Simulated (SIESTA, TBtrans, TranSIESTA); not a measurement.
# Green-function transport: C6 chain between two Fe chains, part 3 of 5

Which level of theory is enough for the transmission of C6 chain between two Fe chains? The current runs along the third cell vector; the first and last atoms are layers of the leads.

SIESTA 5.4.2, TranSIESTA 5.4.2 and TBtrans 5.4.2; PBE, numerical atomic orbitals (DZP), PseudoDojo norm-conserving files converted to PSML; other levels are named step by step (the session's first sound run).

So far. Step 2 (Bulk run of the lead): SIESTA lists orbital radii in bohr. The longest on the lead's atoms, 6.58 bohr, is 3.48 Å, so two such orbitals overlap up to 6.96 Å; the nearest atoms of layers two apart are 11.30 Å apart. The projectors of the pseudopotentials let the Hamiltonian reach a little farther than the overlap. Step 3 (The junction at zero bias, case PBE, DZP): The open region is not held to a fixed charge; it ends 0.0069 electron under neutrality, which is small.

### 4. Transmission at zero bias, case PBE, DZP

This step: PBE, numerical atomic orbitals (DZP), PseudoDojo norm-conserving files converted to PSML; open system by non-equilibrium Green functions (TBtrans 5.4.2).

T(E) comes from the Green function of the saved Hamiltonian with both leads attached, energy by energy.

TBT.fdf reads:

```
TS.Voltage 0 eV
%block TBT.k
  1 0 0 0.0
  0 1 0 0.0
  0 0 1 0.0
%endblock TBT.k
%block TBT.Contour.line
  from -2.0125 eV to 2.0125 eV
  delta 0.025 eV
  method mid-rule
%endblock TBT.Contour.line
TBT.T.Bulk true
TBT.DOS.Gf true
TBT.T.Eig 3
TBT.Elecs.Eta 0.0001 eV
TBT.DOS.A true
TBT.Current.Orb true
%include DEV.fdf
```

Command:

```console
$ OMP_NUM_THREADS=1 mpirun -n 4 tbtrans TBT.fdf > dzp.tbt0.out
```

Log:

```text
[set-up: chosen lines alone; mixer, timer, moment and ruler lines and repeats of a warning are left out throughout]
                           *  WELCOME TO TBtrans  *
reinit: Reading from file TBT.fdf
reinit: System Label: DEV
tbt: Number of transport k-points = 1
tbt: Electronic temperature (reference)             =  300.0000 K
tbt: No applied bias
tbt:           >> Electrodes <<
tbt: >> Left
tbt:   Chemical shift                               =    0.000000 eV
tbt:   Electronic temperature                       =  300.000000 K
tbt:   Electrode self-energy imaginary Eta          =  0.1000E-03 eV
tbt: >> Right
tbt:   Chemical shift                               =    0.000000 eV
tbt:   Electronic temperature                       =  300.000000 K
tbt:   Electrode self-energy imaginary Eta          =  0.1000E-03 eV
ts:              >> TBtrans contour <<
 Left principal cell is perfect!
 Right principal cell is perfect!
Region (10): [A]-device
  [ 5 -- 14 ]
  [ 1 -- 4 ]
  [ 5 -- 7 ]
  [ 15 -- 18 ]
  [ 12 -- 14 ]
Region (4): [TRI] device region
tbt: [memory] sum of electrode and sparse: 1.302 MB
tbt: Estimated file size of DEV.TBT_UP.nc: 8.387 MB
[...]
Currents (ensure entire Fermi function window):
Left -> Right, V [V] / I [A]:  0.00000     V /  0.00000     A
Left -> Right, V [V] / P [W]:  0.00000     V /  0.00000     W
[...]
tbt: Estimated file size of DEV.TBT_DN.nc: 8.387 MB
[...]
Currents (ensure entire Fermi function window):
Left -> Right, V [V] / I [A]:  0.00000     V /  0.00000     A
Left -> Right, V [V] / P [W]:  0.00000     V /  0.00000     W
```

The job ended after 5.5 s (4 MPI ranks of Arm Neoverse V1, shared host; peak memory 0.18 GiB).

This step gave:

- transmission of spin up: 1.47e-5
- transmission of spin down: 1.509
- open channels, spin up: 0.9998
- open channels, spin down: 3.998
- conductance: 0.7550 G₀
- thermopower: 4.171 μV/K

Each spin. Table of transmission by energy, zero at the Fermi level:

```csv
energy (eV),up,down
-2.000,1.40,8.1e-6
-1.900,1.11,7.6e-6
-1.800,0.855,7.1e-6
-1.700,0.642,6.6e-6
-1.600,0.465,6.1e-6
-1.500,0.306,5.6e-6
-1.400,0.144,5.1e-6
-1.300,1.2e-4,4.6e-6
-1.200,7.9e-5,2.4e-5
-1.100,5.6e-5,1.94
-1.000,4.4e-5,1.99
-0.900,3.6e-5,2.00
-0.800,3.0e-5,2.00
-0.700,2.6e-5,1.99
-0.600,2.3e-5,1.96
-0.500,2.1e-5,1.92
-0.400,1.9e-5,1.86
-0.300,1.8e-5,1.78
-0.200,1.7e-5,1.69
-0.100,1.6e-5,1.60
0.000,1.5e-5,1.51
0.100,1.4e-5,1.43
0.200,1.3e-5,1.35
0.300,1.3e-5,1.28
0.400,1.2e-5,1.22
0.500,1.2e-5,1.16
0.600,1.1e-5,1.10
0.700,1.1e-5,1.05
0.800,1.1e-5,1.01
0.900,1.0e-5,0.965
1.000,0.0413,0.930
1.100,0.187,0.903
1.200,0.359,0.884
1.300,0.567,0.875
1.400,0.813,0.872
1.500,1.09,0.773
1.600,1.37,7.1e-5
1.700,1.63,0.622
1.800,1.83,0.887
1.900,1.95,1.02
2.000,2.00,1.14
```

Mulliken DOS an atom, spin up over height of the atomic layer and energy from the Fermi level.

log10 of the mean of each cell in states/eV. Values, 12 rows by 10 columns:
```
-0.4 -0.3 -0.7 -0.9 -0.8 -0.8 -0.9 -0.7 -0.3 -0.4
-0.2 -0.3 -0.8 -1.0 -0.9 -0.9 -1.0 -0.8 -0.3 -0.2
-0.3 -0.5 -1.1 -1.3 -1.2 -1.2 -1.3 -1.1 -0.5 -0.3
-1.0 -1.0 -1.6 -2.5 -2.6 -2.6 -2.5 -1.6 -1.0 -1.0
-1.1 -1.1 -1.7 -2.9 -3.4 -3.4 -2.9 -1.7 -1.1 -1.1
-1.1 -1.1 -1.6 -2.8 -3.3 -3.3 -2.8 -1.6 -1.1 -1.1
-1.0 -1.0 -1.6 -2.8 -3.3 -3.3 -2.8 -1.6 -1.0 -1.0
-1.0 -1.0 -1.5 -2.7 -3.3 -3.3 -2.7 -1.5 -1.0 -1.0
-0.8 -1.0 -1.5 -2.4 -2.7 -2.7 -2.4 -1.5 -1.0 -0.8
-0.6 -0.8 -1.3 -2.2 -2.7 -2.7 -2.2 -1.3 -0.8 -0.6
 0.1 -0.2 -1.0 -1.2 -1.4 -1.4 -1.2 -1.0 -0.2  0.1
 0.0  0.0 -0.9 -0.8 -1.1 -1.1 -0.8 -0.9  0.0  0.0
```
Columns: height of the atomic layer (Å) from 10.2 to 24.5 (not evenly spaced); rows upwards: energy from the Fermi level (eV) from -2 to 2.

Mulliken DOS an atom, spin down over height of the atomic layer and energy from the Fermi level.

Ten even steps from '0' (0.00 states/eV) to '9' (6.03 states/eV), each cell a mean:
```
0000000000
0000000000
3100000013
2100000012
1100000011
1100000011
1100000011
7200000027
6500000056
3900000093
1100000011
1100000011
1100000011
2100000012
2100000012
2100000012
2100000012
1100000011
0000000000
0000000000
0000000000
0000000000
```
Columns: height of the atomic layer (Å) from 10.2 to 24.5 (not evenly spaced); rows upwards: energy from the Fermi level (eV) from -2 to 2.

Each spin. The open channels of the lead by energy, zero at the Fermi level:

```csv
energy (eV),up,down
-2.000,4.00,1.000
-1.900,4.00,1.000
-1.800,4.00,1.000
-1.700,4.00,1.000
-1.600,4.00,1.000
-1.500,4.00,1.000
-1.400,3.00,1.000
-1.300,1.000,1.000
-1.200,1.000,1.000
-1.100,1.000,3.00
-1.000,1.000,3.00
-0.900,1.000,3.00
-0.800,1.000,3.99
-0.700,1.000,4.00
-0.600,1.000,4.00
-0.500,1.000,4.00
-0.400,1.000,4.00
-0.300,1.000,4.00
-0.200,1.000,4.00
-0.100,1.000,4.00
0.000,1.000,4.00
0.100,1.000,4.00
0.200,1.000,5.98
0.300,1.000,5.99
0.400,1.000,5.99
0.500,1.000,5.99
0.600,1.000,5.99
0.700,1.000,4.00
0.800,1.000,4.00
0.900,1.000,4.00
1.000,3.00,4.00
1.100,3.00,4.00
1.200,3.00,4.00
1.300,3.00,4.00
1.400,3.00,4.00
1.500,3.00,4.00
1.600,3.00,2.00
1.700,3.00,4.00
1.800,3.00,3.00
1.900,3.00,3.00
2.000,3.00,3.00
```

The density of states has structure finer than the step of the table below, so its rows give means over 0.1 eV, whole bins alone (the curve runs from -2 to 2 eV). Peaks (eV: height): up 1.65: 2.98; down -1.18: 14.6, 0.20: 50.4, 1.55: 27.2.

Each spin; device region. Table of density of states by energy, zero at the Fermi level; means over each step; values in states/eV:

```csv
energy (eV),up,down
-1.9,5.02,0.457
-1.8,4.90,0.459
-1.7,4.83,0.460
-1.6,4.80,0.463
-1.5,4.78,0.466
-1.4,3.55,0.470
-1.3,1.36,0.475
-1.2,0.901,5.27
-1.1,0.734,7.84
-1.0,0.638,5.49
-0.9,0.577,4.61
-0.8,0.563,5.17
-0.7,0.502,5.57
-0.6,0.479,5.46
-0.5,0.461,5.27
-0.4,0.446,5.02
-0.3,0.435,4.76
-0.2,0.426,4.49
-0.1,0.418,4.25
0.0,0.411,4.05
0.1,0.406,3.89
0.2,0.401,23.9
0.3,0.397,14.6
0.4,0.393,13.2
0.5,0.390,16.7
0.6,0.387,17.0
0.7,0.384,6.68
0.8,0.382,3.75
0.9,0.380,3.88
1.0,0.933,4.05
1.1,1.64,4.23
1.2,2.06,4.37
1.3,2.40,4.42
1.4,2.67,4.35
1.5,2.86,6.99
1.6,2.96,5.30
1.7,2.95,2.33
1.8,2.86,1.86
1.9,2.70,1.96
```

Table of eigenchannel transmission by energy, zero at the Fermi level:

```csv
energy (eV),channel 1 up,channel 2 up,channel 3 up,channel 1 down,channel 2 down,channel 3 down
-2.0000,0.702,0.702,3.0e-4,8.1e-6,2.3e-11,2.3e-11
-1.7500,0.371,0.371,2.4e-4,6.8e-6,4.5e-12,4.5e-12
-1.5000,0.153,0.153,2.3e-4,5.6e-6,4.2e-11,4.2e-11
-1.2500,9.7e-5,7.2e-9,7.2e-9,4.4e-6,2.9e-8,2.9e-8
-1.0000,4.4e-5,1.2e-9,1.2e-9,0.995,0.995,3.0e-6
-0.7500,2.8e-5,2.5e-9,2.5e-9,0.996,0.996,2.1e-5
-0.5000,2.1e-5,4.4e-11,4.4e-11,0.960,0.960,3.1e-5
-0.2500,1.7e-5,1.1e-11,1.1e-11,0.867,0.867,3.4e-5
0.0000,1.5e-5,6.5e-12,6.5e-12,0.755,0.755,3.5e-5
0.2500,1.3e-5,8.0e-12,8.0e-12,0.657,0.657,3.7e-5
0.5000,1.2e-5,2.1e-11,2.1e-11,0.579,0.579,4.3e-5
0.7500,1.1e-5,1.6e-10,1.6e-10,0.514,0.514,5.3e-5
1.0000,0.0206,0.0206,1.0e-5,0.465,0.465,6.8e-5
1.2500,0.229,0.229,9.4e-6,0.439,0.439,7.2e-5
1.5000,0.545,0.545,8.7e-6,0.386,0.386,5.0e-5
1.7500,0.869,0.869,7.9e-6,0.398,0.398,1.3e-5
2.0000,0.998,0.998,7.0e-6,0.572,0.572,1.6e-5
```

The conductance is 0.755 G0. The largest eigenchannels at the Fermi level pass 0.75 and 0.75. By hand: With G0 = 2e²/h = 77.48 µS, G = 0.755 × 77.48 µS = 58.5 µS, a resistance of 17.1 kΩ. Mott's formula S = −(π²k²T/3e) d ln T/dE has the factor 7.33 µV/K × eV at 300 K; T(−0.05 eV) = 1.553 and T(+0.05 eV) = 1.467 give a slope of -0.571 per eV and S ≈ 4.18 µV/K, against 4.17 from the full integral. The shot noise follows from the channels: F = ΣT(1 − T)/ΣT = 0.370 / 1.51 = 0.25.

### 5. Self-consistent junction, 0 V, case basis SZ

This step: PBE, numerical atomic orbitals (SZ), PseudoDojo norm-conserving files converted to PSML; open system by non-equilibrium Green functions (TranSIESTA 5.4.2).

Changed here: basis SZ. A smaller basis is cheaper as a rule and a larger one more complete; the conductance shows what that is worth. The electrode was run again at this level first.

DEV.fdf reads:

```
SystemLabel DEV
NumberOfAtoms 18
NumberOfSpecies 2
%block ChemicalSpeciesLabel
  1 26 Fe
  2 6 C
%endblock ChemicalSpeciesLabel
LatticeConstant 1.0 Ang
%block LatticeVectors
  9.000000 0.000000 0.000000
  0.000000 9.000000 0.000000
  0.000000 0.000000 34.640400
%endblock LatticeVectors
AtomicCoordinatesFormat Ang
%block AtomicCoordinatesAndAtomicSpecies
  4.500000 4.500000 1.130000 1
  4.500000 4.500000 3.390000 1
  4.500000 4.500000 5.650000 1
  4.500000 4.500000 7.910000 1
  4.500000 4.500000 10.170000 1
  4.500000 4.500000 12.430000 1
  4.500000 4.500000 14.135200 2
  4.500000 4.500000 15.365200 2
  4.500000 4.500000 16.705200 2
  4.500000 4.500000 17.935200 2
  4.500000 4.500000 19.275200 2
  4.500000 4.500000 20.505200 2
  4.500000 4.500000 22.210400 1
  4.500000 4.500000 24.470400 1
  4.500000 4.500000 26.730400 1
  4.500000 4.500000 28.990400 1
  4.500000 4.500000 31.250400 1
  4.500000 4.500000 33.510400 1
%endblock AtomicCoordinatesAndAtomicSpecies
%block DM.InitSpin
  1 3.00
  2 3.00
  3 3.00
  4 3.00
  5 3.00
  6 3.00
  13 3.00
  14 3.00
  15 3.00
  16 3.00
  17 3.00
  18 3.00
%endblock DM.InitSpin
XC.Functional GGA
XC.Authors PBE
PAO.BasisSize SZ
PAO.EnergyShift 0.01 Ry
PAO.SplitNorm 0.15
Mesh.Cutoff 300 Ry
ElectronicTemperature 300 K
Spin polarized
MaxSCFIterations 200
SCF.MustConverge true
SCF.DM.Tolerance 0.002
SCF.H.Tolerance 0.03 eV
TS.SCF.DM.Tolerance 0.0001
TS.SCF.H.Tolerance 2.205e-04 Ry
SCF.Mixer.Method Pulay
SCF.Mixer.Weight 0.05
SCF.Mixer.History 10
WriteMullikenPop 1
%block kgrid.MonkhorstPack
  1 0 0 0.0
  0 1 0 0.0
  0 0 5 0.0
%endblock kgrid.MonkhorstPack
%block TS.Elecs
  Left
  Right
%endblock TS.Elecs
%block TS.Elec.Left
  HS ELEC.TSHS
  chemical-potential Left
  semi-inf-direction -A3
  electrode-position 1
  bulk true
  Eta 0.0001 eV
  Out-of-core true
  tbt.Out-of-core false
%endblock TS.Elec.Left
%block TS.Elec.Right
  HS ELEC.TSHS
  chemical-potential Right
  semi-inf-direction +A3
  electrode-position end -1
  bulk true
  Eta 0.0001 eV
  Out-of-core true
  tbt.Out-of-core false
%endblock TS.Elec.Right
%block TS.ChemPots
  Left
  Right
%endblock TS.ChemPots
%block TS.ChemPot.Left
  mu V/2
  contour.eq
    begin
      C-Left
      T-Left
    end
%endblock TS.ChemPot.Left
%block TS.Contour.C-Left
  part circle
  from -110.0 eV + V/2 to -10 kT + V/2
  points 40
  method g-legendre
%endblock TS.Contour.C-Left
%block TS.Contour.T-Left
  part tail
  from prev to inf
  points 10
  method g-fermi
%endblock TS.Contour.T-Left
%block TS.ChemPot.Right
  mu -V/2
  contour.eq
    begin
      C-Right
      T-Right
    end
%endblock TS.ChemPot.Right
%block TS.Contour.C-Right
  part circle
  from -110.0 eV - V/2 to -10 kT - V/2
  points 40
  method g-legendre
%endblock TS.Contour.C-Right
%block TS.Contour.T-Right
  part tail
  from prev to inf
  points 10
  method g-fermi
%endblock TS.Contour.T-Right
TS.Elecs.Neglect.Principal true
TS.Contours.Eq.Pole 2.5 eV
%block TS.Contours.nEq
  neq
%endblock TS.Contours.nEq
%block TS.Contour.nEq.neq
  part line
  from -|V|/2 - 5 kT to |V|/2 + 5 kT
  delta 0.02 eV
  method mid-rule
%endblock TS.Contour.nEq.neq
SaveElectrostaticPotential true
DM.UseSaveDM true
SolutionMethod transiesta
TS.Voltage 0 eV
TS.SCF.dQ.Converge false
TS.Contours.nEq.Eta 0.005 eV
```

Command:

```console
$ OMP_NUM_THREADS=1 mpirun -n 4 siesta DEV.fdf > sz.scf0.out
```

Log:

```text
[...]
initatomlists: Number of atoms, orbitals, and projectors:     18   144   264
siesta: k-grid: Number of k-points = 3
ts: Voltage                                         =    0.0000 Volts
Attempting to read DM, EDM from TSDE file... Failed...
Attempting to read DM from file... Failed...
InitMesh: MESH = 96 x 96 x 384 = 3538944
[...]
iscf     Eharris(eV)        E_KS(eV)     FreeEng(eV)     dDmax    Ef(eV) dHmax(eV)
[...]
ts-scf:   25   -53305.755953   -53305.756896   -53305.756896  0.000466  2.456384  0.005141
[...]
ts-q:    88.353    63.921    -0.086    63.921    -0.086 -0.186E-01  0.419E+02
ts-scf:   28   -53305.757768   -53305.757050   -53305.757050  0.000077  2.456384  0.000741
[...]
SCF Convergence by DM+H criterion
max |DM_out - DM_in|         :     0.0000766364
max |H_out - H_in|      (eV) :     0.0007409790
     Q(TS) - Q(dev)          :    -0.0185955427
SCF cycle converged after 28 iterations
Total charge                  [Q]  :    128.91945     87.06195    215.98140
Excess charge                [dQ]  : -1.85955E-02
siesta:         Total =  -41782.283102
siesta:         Fermi =       2.456384
dhscf: Vacuum level (max, mean) =    6.753088    2.215087 eV
Job completed
```

It took 86 s on 4 MPI ranks; peak memory 1.2 GiB.

Mulliken moment by atom:

```csv
atom,Mulliken moment (μB)
Fe1,3.55
Fe2,3.46
Fe3,3.49
Fe4,3.63
Fe5,3.61
Fe6,3.25
C7,-0.13
C8,0.08
C9,-0.02
C10,-0.02
C11,0.08
C12,-0.13
Fe13,3.25
Fe14,3.61
Fe15,3.63
Fe16,3.49
Fe17,3.46
Fe18,3.55
```

The open region is not held to a fixed charge; it ends 0.019 electron under neutrality, which is small. The largest force on an atom between the electrode layers and over 3 Å from them is 7.5 eV/Å, so this geometry lies far from its minimum at this level.

### 6. T(E) at 0 V, case basis SZ

This step: PBE, numerical atomic orbitals (SZ), PseudoDojo norm-conserving files converted to PSML; open system by non-equilibrium Green functions (TBtrans 5.4.2).

TBT.fdf is that of step 4.

Command:

```console
$ OMP_NUM_THREADS=1 mpirun -n 4 tbtrans TBT.fdf > sz.tbt0.out
```

Log:

```text
[set-up: chosen lines alone; mixer, timer, moment and ruler lines and repeats of a warning are left out throughout]
                           *  WELCOME TO TBtrans  *
reinit: Reading from file TBT.fdf
reinit: System Label: DEV
tbt: Number of transport k-points = 1
tbt: Electronic temperature (reference)             =  300.0000 K
tbt: No applied bias
tbt:           >> Electrodes <<
tbt: >> Left
tbt:   Chemical shift                               =    0.000000 eV
tbt:   Electronic temperature                       =  300.000000 K
[...]
Left principal cell is perfect!
 Right principal cell is perfect!
Region (10): [A]-device
  [ 5 -- 14 ]
  [ 1 -- 4 ]
  [ 5 -- 7 ]
  [ 15 -- 18 ]
  [ 12 -- 14 ]
Region (4): [TRI] device region
tbt: [memory] sum of electrode and sparse: 286.086 kB
tbt: Estimated file size of DEV.TBT_UP.nc: 1.431 MB
[...]
Currents (ensure entire Fermi function window):
Left -> Right, V [V] / I [A]:  0.00000     V /  0.00000     A
Left -> Right, V [V] / P [W]:  0.00000     V /  0.00000     W
[...]
tbt: Estimated file size of DEV.TBT_DN.nc: 1.431 MB
[...]
Currents (ensure entire Fermi function window):
Left -> Right, V [V] / I [A]:  0.00000     V /  0.00000     A
Left -> Right, V [V] / P [W]:  0.00000     V /  0.00000     W
```

Elapsed: 1.4 s, on 4 MPI ranks; peak memory 0.19 GiB.

Each spin. Transmission against energy, zero at the Fermi level:

```csv
energy (eV),up,down
-2.000,1.12,2.8e-7
-1.900,0.865,2.6e-7
-1.800,0.656,2.3e-7
-1.700,0.486,2.1e-7
-1.600,0.329,1.8e-7
-1.500,0.130,1.5e-7
-1.400,2.1e-6,1.3e-7
-1.300,9.1e-6,1.7e-7
-1.200,2.1e-6,2.5e-7
-1.100,2.1e-6,1.71
-1.000,2.2e-6,1.84
-0.900,2.2e-6,1.86
-0.800,2.3e-6,1.90
-0.700,2.4e-6,1.94
-0.600,2.4e-6,1.97
-0.500,2.5e-6,1.99
-0.400,2.6e-6,2.00
-0.300,2.7e-6,1.99
-0.200,2.8e-6,1.96
-0.100,2.9e-6,1.90
0.000,3.0e-6,1.84
0.100,3.1e-6,1.76
0.200,3.3e-6,1.66
0.300,3.4e-6,1.56
0.400,3.5e-6,1.46
0.500,3.7e-6,1.35
0.600,3.9e-6,1.23
0.700,4.0e-6,1.12
0.800,4.2e-6,1.01
0.900,4.4e-6,0.897
1.000,4.6e-6,0.788
1.100,4.9e-6,0.684
1.200,5.1e-6,0.583
1.300,5.4e-6,0.487
1.400,5.7e-6,0.393
1.500,6.0e-6,0.302
1.600,6.4e-6,0.210
1.700,6.7e-6,0.114
1.800,7.1e-6,0.00830
1.900,7.5e-6,7.8e-6
2.000,8.0e-6,8.3e-6
```

The conductance is 0.918 G0, 22 % over that of the case PBE, DZP.

### 7. The junction at zero bias, case functional LDA

This step: LDA, numerical atomic orbitals (DZP), PseudoDojo norm-conserving files converted to PSML; open system by non-equilibrium Green functions (TranSIESTA 5.4.2).

Changed here: functional LDA. The functional moves the levels of the channel against the Fermi level. The electrode was run again at this level first.

DEV.fdf, as its differences from that of step 5:

```diff
@@ -48,5 +48,5 @@
 %endblock DM.InitSpin
-XC.Functional GGA
-XC.Authors PBE
-PAO.BasisSize SZ
+XC.Functional LDA
+XC.Authors PW92
+PAO.BasisSize DZP
 PAO.EnergyShift 0.01 Ry
```

Command:

```console
$ OMP_NUM_THREADS=1 mpirun -n 4 siesta DEV.fdf > lda.scf0.out
```

Log:

```text
[...]
initatomlists: Number of atoms, orbitals, and projectors:     18   306   264
siesta: k-grid: Number of k-points = 3
ts: Voltage                                         =    0.0000 Volts
Attempting to read DM, EDM from TSDE file... Failed...
Attempting to read DM from file... Failed...
InitMesh: MESH = 96 x 96 x 384 = 3538944
[...]
iscf     Eharris(eV)        E_KS(eV)     FreeEng(eV)     dDmax    Ef(eV) dHmax(eV)
[...]
ts-scf:   13   -52793.488255   -52793.458130   -52793.458130  0.001376 -3.301477  0.009172
[...]
ts-q:    87.549    63.369     0.543    63.369     0.543  0.105E-02  0.405E+02
ts-scf:   16   -52793.457525   -52793.458477   -52793.458477  0.000022 -3.301477  0.001085
[...]
SCF Convergence by DM+H criterion
max |DM_out - DM_in|         :     0.0000218192
max |H_out - H_in|      (eV) :     0.0010847586
     Q(TS) - Q(dev)          :     0.0010480578
SCF cycle converged after 16 iterations
Total charge                  [Q]  :    128.24370     87.75735    216.00105
Excess charge                [dQ]  :  1.04806E-03
siesta:         Total =  -41797.332766
siesta:         Fermi =      -3.301477
dhscf: Vacuum level (max, mean) =    1.505148    0.444142 eV
Job completed
```

Wall time 37 s (4 MPI ranks); peak memory 1.2 GiB.

Mulliken moment by atom:

```csv
atom,Mulliken moment (μB)
Fe1,3.33
Fe2,3.33
Fe3,3.34
Fe4,3.34
Fe5,3.42
Fe6,3.33
C7,0.00
C8,0.10
C9,0.04
C10,0.04
C11,0.10
C12,0.00
Fe13,3.33
Fe14,3.42
Fe15,3.34
Fe16,3.34
Fe17,3.33
Fe18,3.33
```

The open region is not held to a fixed charge; it ends 0.0010 electron over neutrality, which is small. The largest force on an atom between the electrode layers and over 3 Å from them is 4.2 eV/Å, so this geometry lies far from its minimum at this level.

### 8. T(E) at 0 V, case functional LDA

This step: LDA, numerical atomic orbitals (DZP), PseudoDojo norm-conserving files converted to PSML; open system by non-equilibrium Green functions (TBtrans 5.4.2).

TBT.fdf is that of step 6.

Command:

```console
$ OMP_NUM_THREADS=1 mpirun -n 4 tbtrans TBT.fdf > lda.tbt0.out
```

Log:

```text
[set-up: chosen lines alone; mixer, timer, moment and ruler lines and repeats of a warning are left out throughout]
                           *  WELCOME TO TBtrans  *
reinit: Reading from file TBT.fdf
reinit: System Label: DEV
tbt: Number of transport k-points = 1
tbt: Electronic temperature (reference)             =  300.0000 K
tbt: No applied bias
tbt:           >> Electrodes <<
tbt: >> Left
tbt:   Chemical shift                               =    0.000000 eV
tbt:   Electronic temperature                       =  300.000000 K
[...]
Left principal cell is perfect!
 Right principal cell is perfect!
Region (10): [A]-device
  [ 5 -- 14 ]
  [ 1 -- 4 ]
  [ 5 -- 7 ]
  [ 15 -- 18 ]
  [ 12 -- 14 ]
Region (4): [TRI] device region
tbt: [memory] sum of electrode and sparse: 1.302 MB
tbt: Estimated file size of DEV.TBT_UP.nc: 8.387 MB
[...]
Currents (ensure entire Fermi function window):
Left -> Right, V [V] / I [A]:  0.00000     V /  0.00000     A
Left -> Right, V [V] / P [W]:  0.00000     V /  0.00000     W
[...]
tbt: Estimated file size of DEV.TBT_DN.nc: 8.387 MB
[...]
Currents (ensure entire Fermi function window):
Left -> Right, V [V] / I [A]:  0.00000     V /  0.00000     A
Left -> Right, V [V] / P [W]:  0.00000     V /  0.00000     W
```

Run time: 5.2 s. Hardware: 4 MPI ranks; peak memory 0.2 GiB.

Each spin. The transmission by energy, zero at the Fermi level:

```csv
energy (eV),up,down
-2.000,1.74,4.9e-6
-1.800,1.34,4.3e-6
-1.600,0.942,3.6e-6
-1.400,0.600,3.0e-6
-1.200,0.214,2.4e-6
-1.000,6.9e-5,1.85
-0.800,3.1e-5,1.88
-0.600,1.9e-5,1.91
-0.400,1.4e-5,1.90
-0.200,1.1e-5,1.84
0.000,9.6e-6,1.73
0.200,8.5e-6,1.59
0.400,7.6e-6,1.43
0.600,7.0e-6,1.28
0.800,6.4e-6,1.14
1.000,6.0e-6,1.03
1.200,0.155,0.966
1.400,0.631,0.950
1.600,1.24,1.00
1.800,1.77,0.694
2.000,1.99,1.11
```

The conductance is 0.866 G0, 15 % over that of the case PBE, DZP.

[end of part 3 of 5]

[Logs are printed without paths, hosts, clocks, repeated set-up lines and the standing remarks that a program may print on its own settings, such as how far it seeks lower states.]

[Hosts, paths, dates, database ids (printed as entryN), source tags and the programs' standing remarks are cut or masked in the printed files.]

[The hand estimate by Mott's formula is printed only where it lies within 25 % of the full integral.]
